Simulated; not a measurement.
Two G0W0 runs on GeH6CBr3N (CH3NH3GeBr3).

The structure was built from a prototype and need not be the compound's stable phase.

```xyz
12
Lattice="5.5468 0.3703 0.0049 0.3703 5.6450 -0.0468 0.0049 -0.0468 5.5496" Properties=species:S:1:pos:R:3 pbc="T T T"
C     5.4956    5.4429    5.5242
N     0.4989    0.6243   -0.0164
H     6.0876    4.5189    5.5241
H     1.4750    6.1994    4.6331
H     4.4796   -0.1682    4.6835
H    -0.0325    1.5162   -0.0209
H     4.5111   -0.0971    0.9328
H     1.4954    6.2712    0.7718
Ge    3.0330    3.0518    2.6404
Br    3.0548    2.8703    0.0850
Br    2.4224   -0.0243    2.7590
Br   -0.0082    2.6127    2.7736
```

The structure was relaxed with PBEsol-D3(BJ). The runs that relaxed it are not among those shown.

The first (start PBEsol, 4×4×4 mesh, 582 empty bands, screening to 130 eV, PAW set soft_1 files; 1 × NVIDIA H100 80GB HBM3 (shared by 6 runs) with 2 threads of AMD EPYC 7R13 (Zen 3), shared host) gave, on its mesh: starting gap 1.03 eV, G0W0 gap 1.90 eV, RPA ε∞ (mean) 7.26, 2 min.

Question: The second changes empty bands from 582 to 147 and screening cutoff (eV) from 130.0 to 52. What does it give?

It gave: starting gap 1.03 eV, G0W0 gap 1.66 eV, RPA ε∞ (mean) 7.34, 34 s. The G0W0 gap moves by −0.24 eV, +0.00 eV from the start and −0.24 eV from the correction. Σc changes by +0.55 eV at the valence top and +0.31 eV at the conduction bottom, and Σx − Vxc between them by +0.00 eV.

Limits: not at the basis limit; no spin-orbit coupling.

[Paths, hosts, dates, memory and timing lines, banners, echoed tables and standing remarks are left out of the program output.]

[Logs are printed without paths, hosts, clocks, repeated set-up lines and the standing remarks that a program may print on its own settings, such as how far it seeks lower states.]

[Runs of the session that timed out or met a known fault of the program may be left out.]

[Cells called generated may have been cut or substituted from an entry of the Crystallography Open Database or the Materials Project.]

[Hosts, paths, dates, database ids (printed as entryN), source tags and the programs' standing remarks are cut or masked in the printed files.]
